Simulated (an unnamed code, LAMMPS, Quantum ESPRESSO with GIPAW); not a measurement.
# Melt-quench, DFT and GIPAW on a model thiophosphate glass, part 2 of 3

LAMMPS, the unnamed code and Quantum ESPRESSO with GIPAW; PBE.

So far. Step 1 (Melt and quench): After the quench: O replaced by S; the volume is scaled by 1.85.

## 3. Field gradients

Quadrupolar couplings follow from the ground-state density, with its shape near the nuclei restored by PAW, so they come from a single point.

This step: DFT, PBE, plane waves, PAW, scalar-relativistic, field gradients; PAW set soft_1, on the relaxed atoms.

File input.yaml:

```yaml
crystal:
  lattice:
    - [7.22755391, -0.50554562, 0.25027345]
    - [-0.50554562, 8.37416656, -0.7187132]
    - [0.25027345, -0.7187132, 9.16960943]
  atoms:
    - { symbol: P, position: [0.78322754, 0.31737765, 0.65181934] }
    - { symbol: P, position: [0.34881878, 0.9415664, 0.91398256] }
[... 18 atom lines left out ...]
    - { symbol: S, position: [0.98329572, 0.17807882, 0.69312029] }
    - { symbol: S, position: [-0.08509807, 0.17632442, 0.12857976] }
    - { symbol: S, position: [0.36701184, 0.0161751, 0.71728393] }
    - { symbol: S, position: [0.61894887, 0.6166901, 0.29589541] }
    - { symbol: S, position: [0.22125088, 0.34730139, 0.3617241] }
    - { symbol: S, position: [0.8888852, 0.53393674, 0.58224329] }
  symmetry: { detect: false }
kpoints:
  mp_grid: { grid: [2, 2, 2] }
scf:
  occupations: { method: fixed }
hamiltonian:
  xc: pbe
  pseudopotentials: { kind: paw, frozen_core: stored, paw: { folder: soft_1 } }
output:
  forces: true
  stress: true
  efg: { quadrupole_moments_barn: { Li: -0.0401, S: -0.0694 } }
  write_density: true
  write_potential: true
  elf: true
  volumetric_format: npy
```

Command:

```
> dft run input.yaml --threads 4 --pin off --max-ram 14336MiB --backend cpu --events-out ev --progress --plain --runs-dir out
```

What it wrote:

```text
[... set-up, SCF cycles and energies left out ...]
--- PAW observables at the nuclei: V_zz in 10²¹ V/m², potentials from the cell's mean, atoms counted from 1 ---
  atom   1  P  V_zz =    +0.540098   η = 0.4067   by run symmetry: not_imposed
            electrostatic potential = -1486.887899 V   contact ρ = none
  atom   2  P  V_zz =    +2.935242   η = 0.6067   by run symmetry: not_imposed
            electrostatic potential = -1486.539096 V   contact ρ = none
  atom   3  P  V_zz =    -2.525486   η = 0.6437   by run symmetry: not_imposed
            electrostatic potential = -1486.466691 V   contact ρ = none
  atom   4  P  V_zz =    +3.232085   η = 0.0546   by run symmetry: not_imposed
            electrostatic potential = -1486.486670 V   contact ρ = none
  atom   5  Li V_zz =    -0.119812   η = 0.3824   by run symmetry: not_imposed   C_q = +0.1162 MHz
            electrostatic potential = -165.675720 V   contact ρ = none
  atom   6  Li V_zz =    -0.166734   η = 0.5945   by run symmetry: not_imposed   C_q = +0.1617 MHz
            electrostatic potential = -164.729212 V   contact ρ = none
  atom   7  Li V_zz =    -0.090760   η = 0.5176   by run symmetry: not_imposed   C_q = +0.0880 MHz
            electrostatic potential = -165.479860 V   contact ρ = none
  atom   8  Li V_zz =    +0.075323   η = 0.5821   by run symmetry: not_imposed   C_q = -0.0730 MHz
            electrostatic potential = -165.536916 V   contact ρ = none
  atom   9  Li V_zz =    -0.086541   η = 0.9390   by run symmetry: not_imposed   C_q = +0.0839 MHz
            electrostatic potential = -165.469539 V   contact ρ = none
  atom  10  Li V_zz =    +0.122803   η = 0.1575   by run symmetry: not_imposed   C_q = -0.1191 MHz
            electrostatic potential = -165.293264 V   contact ρ = none
  atom  11  Li V_zz =    +0.114335   η = 0.9053   by run symmetry: not_imposed   C_q = -0.1109 MHz
            electrostatic potential = -165.900376 V   contact ρ = none
  atom  12  Li V_zz =    -0.072920   η = 0.5914   by run symmetry: not_imposed   C_q = +0.0707 MHz
            electrostatic potential = -165.115103 V   contact ρ = none
  atom  13  S  V_zz =   +18.609096   η = 0.1576   by run symmetry: not_imposed   C_q = -31.2276 MHz
            electrostatic potential = -1629.454679 V   contact ρ = none
  atom  14  S  V_zz =   +18.554378   η = 0.1845   by run symmetry: not_imposed   C_q = -31.1358 MHz
            electrostatic potential = -1629.853429 V   contact ρ = none
  atom  15  S  V_zz =   +19.069759   η = 0.1761   by run symmetry: not_imposed   C_q = -32.0007 MHz
            electrostatic potential = -1629.535081 V   contact ρ = none
  atom  16  S  V_zz =   +19.381986   η = 0.0748   by run symmetry: not_imposed   C_q = -32.5246 MHz
            electrostatic potential = -1629.863441 V   contact ρ = none
  atom  17  S  V_zz =   +18.792156   η = 0.0522   by run symmetry: not_imposed   C_q = -31.5348 MHz
            electrostatic potential = -1629.260396 V   contact ρ = none
  atom  18  S  V_zz =   +18.475314   η = 0.1503   by run symmetry: not_imposed   C_q = -31.0031 MHz
            electrostatic potential = -1629.399155 V   contact ρ = none
  atom  19  S  V_zz =   -20.832348   η = 0.5979   by run symmetry: not_imposed   C_q = +34.9584 MHz
            electrostatic potential = -1628.332379 V   contact ρ = none
  atom  20  S  V_zz =   +19.519382   η = 0.2040   by run symmetry: not_imposed   C_q = -32.7552 MHz
            electrostatic potential = -1629.269281 V   contact ρ = none
  atom  21  S  V_zz =   +18.641115   η = 0.1070   by run symmetry: not_imposed   C_q = -31.2814 MHz
            electrostatic potential = -1629.713346 V   contact ρ = none
  atom  22  S  V_zz =   +19.304199   η = 0.1669   by run symmetry: not_imposed   C_q = -32.3941 MHz
            electrostatic potential = -1629.213807 V   contact ρ = none
  atom  23  S  V_zz =   +19.175799   η = 0.2359   by run symmetry: not_imposed   C_q = -32.1786 MHz
            electrostatic potential = -1629.580935 V   contact ρ = none
  atom  24  S  V_zz =   +18.572973   η = 0.1857   by run symmetry: not_imposed   C_q = -31.1670 MHz
            electrostatic potential = -1629.302391 V   contact ρ = none
  atom  25  S  V_zz =   -20.020743   η = 0.6644   by run symmetry: not_imposed   C_q = +33.5965 MHz
            electrostatic potential = -1628.313260 V   contact ρ = none
  atom  26  S  V_zz =   +19.439054   η = 0.1258   by run symmetry: not_imposed   C_q = -32.6204 MHz
            electrostatic potential = -1629.912270 V   contact ρ = none
--- Band table (eV; the first three rows and the last of 8) ---
[...]
```

The job ended after 12 s (4 threads of Arm Neoverse V1, shared host; peak memory 1.4 GiB).

The largest coupling is 35.0 MHz, on S19 (bridging P-S-P).

## 4. The SCF step for GIPAW

gipaw.x reads the ground state of pw.x, so the SCF is repeated there with files that carry the core reconstruction and a tight threshold.

A patched development version of Quantum ESPRESSO. The PAW files were made with ld1.x from the pslibrary 1.0.0 recipes, with GIPAW reconstruction switched on.

File scf.in:

```
&control
  calculation = 'scf'
  prefix = 'x'
  outdir = './tmp/'
  pseudo_dir = './'
/
&system
  ibrav = 0
  nat = 26
  ntyp = 3
  ecutwfc = 50
  ecutrho = 330
  nbnd = 64
  nosym = .true.
/
&electrons
  conv_thr = 1.0d-09
  mixing_beta = 0.7
  electron_maxstep = 100
/
ATOMIC_SPECIES
  P 30.974 P.pbe-n-kjpaw_psl.1.0.0-gipaw.UPF
  Li 6.940 Li.pbe-sl-kjpaw_psl.1.0.0-gipaw.UPF
  S 32.060 S.pbe-n-kjpaw_psl.1.0.0-gipaw.UPF
CELL_PARAMETERS angstrom
  7.22755391 -0.50554562 0.25027345
  -0.50554562 8.37416656 -0.71871320
  0.25027345 -0.71871320 9.16960943
ATOMIC_POSITIONS crystal
  P 0.78322754 0.31737765 0.65181934
  P 0.34881878 0.94156640 0.91398256
  P 0.18208229 0.28293500 0.13378880
  P 0.37327166 0.58456619 0.41180081
  Li 0.92129527 0.35023099 -0.06232084
  Li 0.54137003 0.91513494 0.47903601
  Li 0.39766382 0.70591086 0.13933806
  Li 0.14363047 0.75155323 0.66537893
  Li 0.79233760 0.39398289 0.34145528
  Li 0.32718312 0.30445823 0.71974559
  Li 0.65570037 0.62655097 0.75686211
  Li 0.88039235 1.00223870 0.89115457
  S 0.10126622 0.80599758 0.94211657
  S 0.63399145 0.37668093 0.84811680
  S 0.37813013 0.57452919 0.63046984
  S 0.61989813 0.20244932 0.48131145
  S 0.57949689 0.83761220 0.95532949
  S 0.22750176 0.76493076 0.37959518
  S 0.39218088 0.12577383 0.10413843
  S 0.22507579 0.46244358 0.01184924
  S 0.98329572 0.17807882 0.69312029
  S -0.08509807 0.17632442 0.12857976
  S 0.36701184 0.01617510 0.71728393
  S 0.61894887 0.61669010 0.29589541
  S 0.22125088 0.34730139 0.36172410
  S 0.88888520 0.53393674 0.58224329
K_POINTS automatic
  2 2 2 1 1 1
```

Command:

```
> mpirun -np 4 pw.x -nk 2 -in scf.in > scf.out
```

What it wrote:

```text
bravais-lattice index     =            0
     lattice parameter (alat)  =      13.6996  a.u.
     unit-cell volume          =    3701.9247 (a.u.)^3
     number of atoms/cell      =           26
     number of atomic types    =            3
     number of electrons       =       128.00
     number of Kohn-Sham states=           64
     kinetic-energy cutoff     =      50.0000  Ry
     charge density cutoff     =     330.0000  Ry
     scf convergence threshold =      1.0E-09
     mixing beta               =       0.7000
     number of iterations used =            8  plain     mixing
     Exchange-correlation= SLA-PW-PBX-PBC
                           (   1   4   3   4   0   0   0)
[...]
P                 5.00    30.97400     P ( 1.00)
     Li                3.00     6.94000     Li( 1.00)
     S                 6.00    32.06000     S ( 1.00)

     No symmetry found
[...]
number of k points=     4
[...]
Dense  grid:   374767 G-vectors     FFT dimensions: (  80,  96, 108)

     Smooth grid:   176833 G-vectors     FFT dimensions: (  64,  72,  80)

     Initial potential from superposition of free atoms

     starting charge     127.9620, renormalised to     128.0000
     Starting wfcs are  112 randomized atomic wfcs

     Self-consistent Calculation

     iteration #  1     ecut=    50.00 Ry     beta= 0.70
     Davidson diagonalization with overlap
     ethr =  1.00E-02,  avg # of iterations =  2.0

     total energy              =   -1271.29072433 Ry
     estimated scf accuracy    <       1.30320735 Ry

     iteration #  2     ecut=    50.00 Ry     beta= 0.70
     Davidson diagonalization with overlap
     ethr =  1.02E-03,  avg # of iterations =  5.0

     total energy              =   -1271.55156504 Ry
     estimated scf accuracy    <       2.05962354 Ry

     iteration #  3     ecut=    50.00 Ry     beta= 0.70
     Davidson diagonalization with overlap
     ethr =  1.02E-03,  avg # of iterations =  3.2

     total energy              =   -1271.92326576 Ry
     estimated scf accuracy    <       0.07262633 Ry

     iteration #  4     ecut=    50.00 Ry     beta= 0.70
     Davidson diagonalization with overlap
     ethr =  5.67E-05,  avg # of iterations =  5.5

     total energy              =   -1271.97599792 Ry
     estimated scf accuracy    <       0.05242399 Ry

     iteration #  5     ecut=    50.00 Ry     beta= 0.70
     Davidson diagonalization with overlap
     ethr =  4.10E-05,  avg # of iterations =  2.2

     total energy              =   -1271.98121559 Ry
     estimated scf accuracy    <       0.01202221 Ry

     iteration #  6     ecut=    50.00 Ry     beta= 0.70
     Davidson diagonalization with overlap
     ethr =  9.39E-06,  avg # of iterations =  4.0

     total energy              =   -1271.98445747 Ry
     estimated scf accuracy    <       0.00141207 Ry

[...]
total energy              =   -1271.98533523 Ry
[...]
iteration # 13     ecut=    50.00 Ry     beta= 0.70
     Davidson diagonalization with overlap
     ethr =  4.82E-11,  avg # of iterations =  6.5

     total energy              =   -1271.98533527 Ry
     estimated scf accuracy    <       0.00000009 Ry

     iteration # 14     ecut=    50.00 Ry     beta= 0.70
     Davidson diagonalization with overlap
     ethr =  4.82E-11,  avg # of iterations =  2.0

     total energy              =   -1271.98533527 Ry
     estimated scf accuracy    <       0.00000003 Ry

     iteration # 15     ecut=    50.00 Ry     beta= 0.70
     Davidson diagonalization with overlap
     ethr =  2.01E-11,  avg # of iterations =  3.8

     End of self-consistent calculation
     [one-electron energies left out]

!    total energy              =   -1271.98533527 Ry
     total all-electron energy =    -14036.054793 Ry
     estimated scf accuracy    <          7.2E-10 Ry

     The total energy is the sum of the following terms:
     one-electron contribution =    -164.65081809 Ry
     hartree contribution      =     122.06930338 Ry
     xc contribution           =    -118.74915299 Ry
     ewald contribution        =    -297.52835921 Ry
     one-center paw contrib.   =    -813.12630836 Ry

     convergence has been achieved in  15 iterations
[...]
JOB DONE.
```

(Continued in part 3 of 3.)

[Banner, clock, file and message-heading lines were taken out of the pw.x and gipaw.x logs.]

[Logs are printed without paths, hosts, clocks, repeated set-up lines and the standing remarks that a program may print on its own settings, such as how far it seeks lower states.]

[Hosts, paths, dates, database ids (printed as entryN), source tags and the programs' standing remarks are cut or masked in the printed files.]

[Where a shifted k mesh is named, it is that of the shielding runs; field gradients and relaxations by the unnamed code can have run on the unshifted mesh.]

[This study's Quantum ESPRESSO runs used a patched development version (8.0dev).]
